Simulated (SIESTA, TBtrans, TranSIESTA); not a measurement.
**Transport through 2 Pd atoms in a Nb chain**

How does 2 Pd atoms in a Nb chain carry current as the voltage rises? The current runs along the third cell vector; the first and last atoms are layers of the leads.

Calculated with SIESTA 5.4.2, TranSIESTA 5.4.2 and TBtrans 5.4.2; PBE, numerical atomic orbitals (DZP), PseudoDojo norm-conserving files converted to PSML; Green functions with half-infinite leads, in the first sound run; inputs show where later runs differ.

In doubt: a PseudoDojo file used here is known to give poor structures and forces (step 3), which bears on pressures, cells, forces and phonons.

### Step 1. The starting structure

The cell holds 14 atoms: 12 Nb and 2 Pd. Its edges and angles: a = 9.000 Å, b = 9.000 Å, c = 33.092 Å, α = 90.0°, β = 90.0°, γ = 90.0°. Regions: left electrode layer, 4 atoms (4 Nb); scattering region, 6 atoms (4 Nb and 2 Pd); right electrode layer, 4 atoms (4 Nb). Vacuum lies along a and b. The structure's axis is c.

Structure file:

```cif
data_structure
_symmetry_space_group_name_H-M 'P 1'
_symmetry_Int_Tables_number 1
_cell_length_a 9.0000
_cell_length_b 9.0000
_cell_length_c 33.0920
_cell_angle_alpha 90.000
_cell_angle_beta 90.000
_cell_angle_gamma 90.000
_cell_volume 2680.45
loop_
_atom_site_label
_atom_site_type_symbol
_atom_site_fract_x
_atom_site_fract_y
_atom_site_fract_z
_atom_site_occupancy
Nb1 Nb 0.50000 0.50000 0.03551 1
Nb2 Nb 0.50000 0.50000 0.10652 1
Nb3 Nb 0.50000 0.50000 0.17754 1
Nb4 Nb 0.50000 0.50000 0.24855 1
Nb5 Nb 0.50000 0.50000 0.31956 1
Nb6 Nb 0.50000 0.50000 0.39058 1
Pd7 Pd 0.50000 0.50000 0.46223 1
Pd8 Pd 0.50000 0.50000 0.53777 1
Nb9 Nb 0.50000 0.50000 0.60942 1
Nb10 Nb 0.50000 0.50000 0.68044 1
Nb11 Nb 0.50000 0.50000 0.75145 1
Nb12 Nb 0.50000 0.50000 0.82246 1
Nb13 Nb 0.50000 0.50000 0.89348 1
Nb14 Nb 0.50000 0.50000 0.96449 1
```

### Step 2. One principal layer of the lead

First the electrode alone: a periodic run of one principal layer, saved for the self-energies. Its Fermi level is the reference for all that follows.

Contents of ELEC.fdf:

```
SystemLabel ELEC
NumberOfAtoms 4
NumberOfSpecies 2
%block ChemicalSpeciesLabel
  1 41 Nb
  2 46 Pd
%endblock ChemicalSpeciesLabel
LatticeConstant 1.0 Ang
%block LatticeVectors
  9.000000 0.000000 0.000000
  0.000000 9.000000 0.000000
  0.000000 0.000000 9.400000
%endblock LatticeVectors
AtomicCoordinatesFormat Ang
%block AtomicCoordinatesAndAtomicSpecies
  4.500000 4.500000 1.175000 1
  4.500000 4.500000 3.525000 1
  4.500000 4.500000 5.875000 1
  4.500000 4.500000 8.225000 1
%endblock AtomicCoordinatesAndAtomicSpecies
XC.Functional GGA
XC.Authors PBE
PAO.BasisSize DZP
PAO.EnergyShift 0.01 Ry
PAO.SplitNorm 0.15
Mesh.Cutoff 300 Ry
ElectronicTemperature 300 K
Spin non-polarized
MaxSCFIterations 200
SCF.MustConverge true
SCF.DM.Tolerance 0.0001
SCF.H.Tolerance 0.001 eV
SCF.Mixer.Method Pulay
SCF.Mixer.Weight 0.1
SCF.Mixer.History 10
WriteMullikenPop 1
%block kgrid.MonkhorstPack
  1 0 0 0.0
  0 1 0 0.0
  0 0 32 0.0
%endblock kgrid.MonkhorstPack
Diag.ParallelOverK true
TS.HS.Save true
TS.DE.Save true
```

The run is started by

```sh
$ OMP_NUM_THREADS=1 mpirun -n 2 siesta ELEC.fdf > main.lead.out
```

The program printed:

```text
[set-up: chosen lines alone; mixer, timer, moment and ruler lines and repeats of a warning are left out throughout]
                           *  WELCOME TO SIESTA  *
reinit: Reading from file ELEC.fdf
reinit: System Label: ELEC
Semicore shell(s) with  8 electrons included in the valence for Nb
Semicore shell(s) with  8 electrons included in the valence for Pd
%block PAO.Basis                 # Define Basis set
# WARNING: This information might be incomplete!
Nb                    5                    # Species label, number of l-shells
 n=4   0   1                         # n, l, Nzeta
   3.051
   1.000
 n=5   0   2                         # n, l, Nzeta
   7.969      5.996
   1.000      1.000
 n=4   1   1                         # n, l, Nzeta
   3.497
   1.000
 n=5   1   1                         # n, l, Nzeta
   7.969
   1.000
 n=4   2   2                         # n, l, Nzeta
   6.142      4.248
   1.000      1.000
Pd                    5                    # Species label, number of l-shells
 n=4   0   1                         # n, l, Nzeta
   2.568
   1.000
 n=5   0   2                         # n, l, Nzeta
   7.504      5.540
   1.000      1.000
 n=4   1   1                         # n, l, Nzeta
   2.914
   1.000
 n=5   1   1                         # n, l, Nzeta
   7.504
   1.000
 n=4   2   2                         # n, l, Nzeta
   4.908      3.224
   1.000      1.000
%endblock PAO.Basis
siesta: System type = chain
initatomlists: Number of atoms, orbitals, and projectors:      4    76    72
redata: Spin configuration                          = none
redata: Mesh Cutoff                                 =   300.0000 Ry
redata: Max. number of SCF Iter                     =      200
Total number of electrons:    52.000000
siesta: k-grid: Number of k-points = 17
Attempting to read DM from file... Failed...
InitMesh: MESH = 96 x 96 x 100 = 921600
InitMesh: Mesh cutoff (required, used) =   300.000   312.785 Ry
[...]
iscf     Eharris(eV)        E_KS(eV)     FreeEng(eV)     dDmax    Ef(eV) dHmax(eV)
   scf:    1    -6742.760005    -6754.116132    -6754.144849  0.509212 -2.028372  6.884600
   scf:    2    -6756.421446    -6755.310742    -6755.337746  0.124149 -2.369790  5.307993
   scf:    3    -6758.051488    -6757.118844    -6757.142794  0.349360 -3.497974  0.328223
   scf:    4    -6757.192701    -6757.179831    -6757.203974  0.047620 -3.401810  0.443006
   scf:    5    -6757.211281    -6757.197396    -6757.220281  0.015569 -3.463782  0.134806
   scf:    6    -6757.198159    -6757.198123    -6757.222091  0.007543 -3.437644  0.047158
   scf:    7    -6757.198653    -6757.198399    -6757.222232  0.002112 -3.446055  0.022297
   scf:    8    -6757.198501    -6757.198451    -6757.222223  0.000320 -3.445084  0.026459
   scf:    9    -6757.198523    -6757.198495    -6757.222267  0.001514 -3.451404  0.004958
   scf:   10    -6757.198509    -6757.198502    -6757.222268  0.000347 -3.452859  0.000146
mix: Pulay -- inversion failed, > SVD [rank/size] 4 / 9
   scf:   11    -6757.198504    -6757.198503    -6757.222268  0.000004 -3.452878  0.000093
SCF Convergence by DM+H criterion
max |DM_out - DM_in|         :     0.0000043783
max |H_out - H_in|      (eV) :     0.0000928669
SCF cycle converged after 11 iterations
[...]
siesta: E_KS(eV) =            -6757.1985
[...]
Max    0.000000    constrained
[...]
siesta: Final energy (eV):
siesta:  Band Struct. =   -1385.607415
siesta:       Kinetic =    2005.656780
siesta:       Hartree =    4784.971563
siesta:         Edftu =       0.000000
siesta:       Eso     =       0.000000
siesta:    Ext. field =       0.000000
siesta:         Exch. =   -1319.795675
siesta:         Corr. =     -93.939598
siesta:     Bulk bias =       0.000000
siesta:   Exch.-corr. =   -1413.735273
siesta:  Ion-electron =  -11896.804922
siesta:       Ion-ion =    -237.286651
siesta:       Ekinion =       0.000000
siesta: D3 dispersion =       0.000000
siesta:         Total =   -6757.198503
siesta:         Fermi =      -3.452878
[...]
WARNING: BASIS_ENTHALPY and BASIS_HARRIS_ENTHALPY files are deprecated. They will be removed in future releases.
[...]
Mulliken Atomic Populations:
Atom #   charge [q] valence [e]  Species
     1    -0.000000   13.000000  Nb
     2    -0.000000   13.000000  Nb
     3     0.000000   13.000000  Nb
     4     0.000000   13.000000  Nb
--------------------
 Total     0.000000
[...]
Job completed
Job completed
```

The job ended after 10 s (2 MPI ranks of Arm Neoverse V1, shared host; peak memory 0.49 GiB).

This step gave:

```yaml
free_energy: -6757.2223 eV
fermi_energy: -3.453 eV
orbitals: 76
largest_coupling_past_the_next_principal_layer: 0 eV
```

SIESTA lists orbital radii in bohr. The longest on the lead's atoms, 7.97 bohr, is 4.22 Å, so two such orbitals overlap up to 8.43 Å; the nearest atoms of layers two apart are 11.75 Å apart. The projectors of the pseudopotentials let the Hamiltonian reach a little farther than the overlap.

The open system couples each principal layer to its neighbours alone. The stored Hamiltonian has no element past the next layer.

### Step 3. The junction at zero bias

This step: PBE, numerical atomic orbitals (DZP), PseudoDojo norm-conserving files converted to PSML; open system by non-equilibrium Green functions (TranSIESTA 5.4.2).

Now the junction itself. A periodic cycle gives a start, then the density is found from Green functions with open boundaries, summed on a complex contour that starts below the deepest valence shell.

Contents of DEV.fdf:

```
SystemLabel DEV
NumberOfAtoms 14
NumberOfSpecies 2
%block ChemicalSpeciesLabel
  1 41 Nb
  2 46 Pd
%endblock ChemicalSpeciesLabel
LatticeConstant 1.0 Ang
%block LatticeVectors
  9.000000 0.000000 0.000000
  0.000000 9.000000 0.000000
  0.000000 0.000000 33.092000
%endblock LatticeVectors
AtomicCoordinatesFormat Ang
%block AtomicCoordinatesAndAtomicSpecies
  4.500000 4.500000 1.175000 1
  4.500000 4.500000 3.525000 1
  4.500000 4.500000 5.875000 1
  4.500000 4.500000 8.225000 1
  4.500000 4.500000 10.575000 1
  4.500000 4.500000 12.925000 1
  4.500000 4.500000 15.296000 2
  4.500000 4.500000 17.796000 2
  4.500000 4.500000 20.167000 1
  4.500000 4.500000 22.517000 1
  4.500000 4.500000 24.867000 1
  4.500000 4.500000 27.217000 1
  4.500000 4.500000 29.567000 1
  4.500000 4.500000 31.917000 1
%endblock AtomicCoordinatesAndAtomicSpecies
XC.Functional GGA
XC.Authors PBE
PAO.BasisSize DZP
PAO.EnergyShift 0.01 Ry
PAO.SplitNorm 0.15
Mesh.Cutoff 300 Ry
ElectronicTemperature 300 K
Spin non-polarized
MaxSCFIterations 200
SCF.MustConverge true
SCF.DM.Tolerance 0.002
SCF.H.Tolerance 0.03 eV
TS.SCF.DM.Tolerance 0.0001
TS.SCF.H.Tolerance 2.205e-04 Ry
SCF.Mixer.Method Pulay
SCF.Mixer.Weight 0.1
SCF.Mixer.History 10
WriteMullikenPop 1
%block kgrid.MonkhorstPack
  1 0 0 0.0
  0 1 0 0.0
  0 0 5 0.0
%endblock kgrid.MonkhorstPack
%block TS.Elecs
  Left
  Right
%endblock TS.Elecs
%block TS.Elec.Left
  HS ELEC.TSHS
  DM-init bulk
  chemical-potential Left
  semi-inf-direction -A3
  electrode-position 1
  bulk true
  Eta 0.0001 eV
  Out-of-core true
  tbt.Out-of-core false
%endblock TS.Elec.Left
%block TS.Elec.Right
  HS ELEC.TSHS
  DM-init bulk
  chemical-potential Right
  semi-inf-direction +A3
  electrode-position end -1
  bulk true
  Eta 0.0001 eV
  Out-of-core true
  tbt.Out-of-core false
%endblock TS.Elec.Right
%block TS.ChemPots
  Left
  Right
%endblock TS.ChemPots
%block TS.ChemPot.Left
  mu V/2
  contour.eq
    begin
      C-Left
      T-Left
    end
%endblock TS.ChemPot.Left
%block TS.Contour.C-Left
  part circle
  from -110.0 eV + V/2 to -10 kT + V/2
  points 40
  method g-legendre
%endblock TS.Contour.C-Left
%block TS.Contour.T-Left
  part tail
  from prev to inf
  points 10
  method g-fermi
%endblock TS.Contour.T-Left
%block TS.ChemPot.Right
  mu -V/2
  contour.eq
    begin
      C-Right
      T-Right
    end
%endblock TS.ChemPot.Right
%block TS.Contour.C-Right
  part circle
  from -110.0 eV - V/2 to -10 kT - V/2
  points 40
  method g-legendre
%endblock TS.Contour.C-Right
%block TS.Contour.T-Right
  part tail
  from prev to inf
  points 10
  method g-fermi
%endblock TS.Contour.T-Right
TS.Elecs.Neglect.Principal true
TS.Contours.Eq.Pole 2.5 eV
%block TS.Contours.nEq
  neq
%endblock TS.Contours.nEq
%block TS.Contour.nEq.neq
  part line
  from -|V|/2 - 5 kT to |V|/2 + 5 kT
  delta 0.02 eV
  method mid-rule
%endblock TS.Contour.nEq.neq
SaveElectrostaticPotential true
DM.UseSaveDM true
SolutionMethod transiesta
TS.Voltage 0 eV
TS.SCF.dQ.Converge false
TS.Contours.nEq.Eta 0.005 eV
```

The run is started by

```sh
$ OMP_NUM_THREADS=1 mpirun -n 2 siesta DEV.fdf > main.scf0.out
```

The program printed:

```text
[set-up: chosen lines alone; mixer, timer, moment and ruler lines and repeats of a warning are left out throughout]
                           *  WELCOME TO SIESTA  *
reinit: Reading from file DEV.fdf
reinit: System Label: DEV
Semicore shell(s) with  8 electrons included in the valence for Nb
Semicore shell(s) with  8 electrons included in the valence for Pd
# WARNING: This information might be incomplete!
siesta: System type = chain
initatomlists: Number of atoms, orbitals, and projectors:     14   266   252
redata: Spin configuration                          = none
redata: Mesh Cutoff                                 =   300.0000 Ry
redata: Max. number of SCF Iter                     =      200
Total number of electrons:   192.000000
siesta: k-grid: Number of k-points = 3
ts: Voltage                                         =    0.0000 Volts
ts: Electronic temperature                          =  300.000000 K
ts: Solution method                                 =    BTD
ts:           >> Electrodes <<
ts: >> Left
ts:   Semi-infinite direction for electrode         = negative wrt. E3
ts:   Chemical shift                                =    0.000000 eV
ts:   Electronic temperature                        =  300.000000 K
ts:   Bulk H, S in electrode region                 =    T
ts: >> Right
ts:   Semi-infinite direction for electrode         = positive wrt. E3
ts:   Chemical shift                                =    0.000000 eV
ts:   Electronic temperature                        =  300.000000 K
ts:   Bulk H, S in electrode region                 =    T
ts:            >> Residual contour <<
ts:    Number of poles                              =   16
ts:          >> Equilibrium contour <<
 Left principal cell is perfect!
 Right principal cell is perfect!
Attempting to read DM, EDM from TSDE file... Failed...
Attempting to read DM from file... Failed...
transiesta: Initialization run using siesta
InitMesh: MESH = 96 x 96 x 360 = 3317760
InitMesh: Mesh cutoff (required, used) =   300.000   314.456 Ry
[...]
iscf     Eharris(eV)        E_KS(eV)     FreeEng(eV)     dDmax    Ef(eV) dHmax(eV)
   scf:    1   -27506.984010   -27601.597029   -27601.704933  0.713215 -2.049296 20.197345
   scf:    2   -27626.904323   -27623.348368   -27623.506780  0.488883 -2.394813  9.940712
   scf:    3   -27468.499673   -27584.320596   -27584.457508  0.676100 -2.609250 33.455087
   scf:    4   -27631.269401   -27610.787941   -27610.935289  0.100258 -2.688968 21.117638
   scf:    5   -27606.086180   -27627.619447   -27627.737049  0.498704 -2.816788 13.409914
   scf:    6   -27628.975037   -27630.785041   -27630.883543  0.180522 -2.900637 15.582945
   scf:    7   -27628.141741   -27633.549702   -27633.638530  0.108249 -3.123064  7.257299
   scf:    8   -27632.029588   -27634.260859   -27634.362995  0.117603 -3.516555  9.917160
   scf:    9   -27575.933915   -27622.383073   -27622.467120  0.410261 -3.526019 20.878065
   scf:   10   -27640.544007   -27632.990498   -27633.088489  0.121994 -3.559699 12.001258
   scf:   11   -27634.059333   -27637.551364   -27637.648957  0.151225 -3.587559  5.331077
   scf:   12   -27634.344902   -27637.220242   -27637.318017  0.079517 -3.568574  5.877968
   scf:   13   -27637.321498   -27637.309215   -27637.404542  0.015698 -3.564058  4.949438
   scf:   14   -27637.230514   -27638.155376   -27638.251788  0.095913 -3.574026  2.001720
   scf:   15   -27638.350175   -27638.284288   -27638.379957  0.020247 -3.563516  0.731230
   scf:   16   -27638.256600   -27638.272692   -27638.368704  0.006867 -3.570350  1.021691
   scf:   17   -27638.272804   -27638.299360   -27638.394498  0.019933 -3.556259  0.348364
   scf:   18   -27638.303420   -27638.303234   -27638.398590  0.005120 -3.556645  0.055141
   scf:   19   -27638.290022   -27638.299288   -27638.394537  0.005061 -3.552718  0.368888
   scf:   20   -27638.304756   -27638.303927   -27638.398957  0.005294 -3.551213  0.061654
   scf:   21   -27638.304053   -27638.304024   -27638.399057  0.000905 -3.549535  0.052115
   scf:   22   -27638.304036   -27638.304045   -27638.399105  0.000426 -3.549372  0.036968
   scf:   23   -27638.303999   -27638.304027   -27638.399108  0.000229 -3.548774  0.038483
   scf:   24   -27638.304008   -27638.304022   -27638.399129  0.000303 -3.547942  0.035312
[... further lines left out ...]
ts-q:    87.063    50.904     1.043    50.904     1.043  0.541E-01
ts-scf:    6   -33296.947900   -33297.327661   -33297.327661  0.012897 -3.546012  0.456192
ts-q:    86.807    50.904     1.077    50.904     1.075 -0.136E+00
ts-scf:    7   -33298.523949   -33298.061716   -33298.061716  0.035665 -3.546012  2.045147
ts-q:    86.979    50.904     1.062    50.904     1.062  0.709E-02
ts-scf:    8   -33296.991109   -33297.559691   -33297.559691  0.027610 -3.546012  0.409514
ts-q:    86.953    50.904     1.066    50.904     1.064 -0.129E-01
ts-scf:    9   -33297.705476   -33297.634871   -33297.634871  0.003789 -3.546012  0.705555
ts-q:    86.913    50.904     1.069    50.904     1.069 -0.446E-01
ts-scf:   10   -33297.804503   -33297.725439   -33297.725439  0.006258 -3.546012  1.015895
ts-q:    87.055    50.904     1.050    50.904     1.050  0.597E-01
ts-scf:   11   -33296.502571   -33297.148947   -33297.148947  0.022609 -3.546012  0.352516
ts-q:    87.000    50.904     1.056    50.904     1.056  0.170E-01
ts-scf:   12   -33297.477285   -33297.317843   -33297.317843  0.008725 -3.546012  0.175451
ts-q:    87.028    50.904     1.055    50.904     1.055  0.414E-01
ts-scf:   13   -33297.338833   -33297.329965   -33297.329965  0.003413 -3.546012  0.100930
ts-q:    87.020    50.904     1.055    50.904     1.055  0.343E-01
ts-scf:   14   -33297.309988   -33297.319989   -33297.319989  0.001478 -3.546012  0.012480
ts-q:    87.019    50.904     1.055    50.904     1.055  0.335E-01
ts-scf:   15   -33297.321470   -33297.320721   -33297.320721  0.000154 -3.546012  0.002525
ts-q:    87.019    50.904     1.055    50.904     1.055  0.333E-01
ts-scf:   16   -33297.333371   -33297.327043   -33297.327043  0.000122 -3.546012  0.000437
ts-q:    87.019    50.904     1.055    50.904     1.055  0.333E-01
ts-scf:   17   -33297.327623   -33297.327333   -33297.327333  0.000020 -3.546012  0.000538
SCF Convergence by DM+H criterion
max |DM_out - DM_in|         :     0.0000203212
max |H_out - H_in|      (eV) :     0.0005384497
     Q(TS) - Q(dev)          :     0.0333143052
SCF cycle converged after 17 iterations
[...]
siesta: E_KS(eV) =           -27639.4279
[...]
Max    1.963749    constrained
[...]
Max    1.963749    constrained
[...]
transiesta: Charge distribution, target =    192.00000
Total charge                  [Q]  :    192.03331
Device                        [D]  :     87.01871
Left                          [E1] :    50.90426
Left                 / device [C1] :     1.05517
Right                         [E2] :    50.90426
Right                / device [C2] :     1.05517
Other                         [O]  :      1.09574
Excess charge                [dQ]  :  3.33143E-02
[...]
siesta: Final energy (eV):
siesta:  Band Struct. =   -5279.472613
siesta:       Kinetic =    8494.204914
siesta:       Hartree =   20130.350041
siesta:         Edftu =       0.000000
siesta:       Eso     =       0.000000
siesta:    Ext. field =       0.000000
siesta:         Exch. =   -5044.326109
siesta:         Corr. =    -344.605575
siesta:     Bulk bias =       0.000000
siesta:   Exch.-corr. =   -5388.931684
siesta:  Ion-electron =  -49894.240062
siesta:       Ion-ion =    -980.811076
siesta:       Ekinion =       0.000000
siesta: D3 dispersion =       0.000000
siesta:         Total =  -27639.427867
ts:         E-dN  =       0.000000
ts:     Band Stru =   -2507.433266
ts:       Kinetic =    4495.262427
ts:      Ion-elec =  -51553.197041
ts:         Total =  -33297.327333
siesta:         Fermi =      -3.546012
siesta: Atomic forces (eV/Ang):
siesta:      1    0.000000   -0.000000    0.008063
siesta:      2   -0.000000    0.000000   -0.020522
siesta:      3    0.000000    0.000000    0.108475
siesta:      4   -0.000000   -0.000000   -0.702407
siesta:      5    0.000000    0.000000    1.963749
siesta:      6    0.000000   -0.000000   -1.850113
siesta:      7    0.000000   -0.000000   -0.538297
siesta:      8   -0.000000    0.000000    0.538285
siesta:      9   -0.000000   -0.000000    1.850089
siesta:     10   -0.000000    0.000000   -1.963745
siesta:     11    0.000000   -0.000000    0.702414
siesta:     12   -0.000000    0.000000   -0.108464
siesta:     13   -0.000000    0.000000    0.020529
siesta:     14   -0.000000    0.000000   -0.008056
siesta: ----------------------------------------
siesta:    Tot    0.000000    0.000000    0.000000
[...]
WARNING: BASIS_ENTHALPY and BASIS_HARRIS_ENTHALPY files are deprecated. They will be removed in future releases.
[...]
Mulliken Atomic Populations:
Atom #   charge [q] valence [e]  Species
     1    -0.000000   13.000000  Nb
     2     0.000006   12.999994  Nb
     3    -0.001432   13.001432  Nb
     4     0.021712   12.978288  Nb
     5    -0.103402   13.103402  Nb
     6     0.067709   12.932291  Nb
     7    -0.001248   18.001248  Pd
     8    -0.001248   18.001248  Pd
     9     0.067708   12.932292  Nb
    10    -0.103406   13.103406  Nb
    11     0.021712   12.978288  Nb
    12    -0.001432   13.001432  Nb
    13     0.000006   12.999994  Nb
    14     0.000000   13.000000  Nb
--------------------
 Total    -0.033314
[...]
dhscf: Vacuum level (max, mean) =    0.582827    0.122029 eV
[...]
Job completed
Job completed
```

It took 96 s on 2 MPI ranks; peak memory 0.9 GiB.

Numbers from this step:

| Quantity | Value |
| --- | --- |
| orbitals | 266 |
| excess charge of the open region | 0.0333 e |

The open region is not held to a fixed charge; it ends 0.033 electron over neutrality, which can shift levels. The largest force on an atom between the electrode layers and over 3 Å from them is 1.9 eV/Å, so this geometry lies well off its minimum at this level.

[end of part 1 of 5]

[Logs are printed without paths, hosts, clocks, repeated set-up lines and the standing remarks that a program may print on its own settings, such as how far it seeks lower states.]

[Hosts, paths, dates, database ids (printed as entryN), source tags and the programs' standing remarks are cut or masked in the printed files.]

[The hand estimate by Mott's formula is printed only where it lies within 25 % of the full integral.]
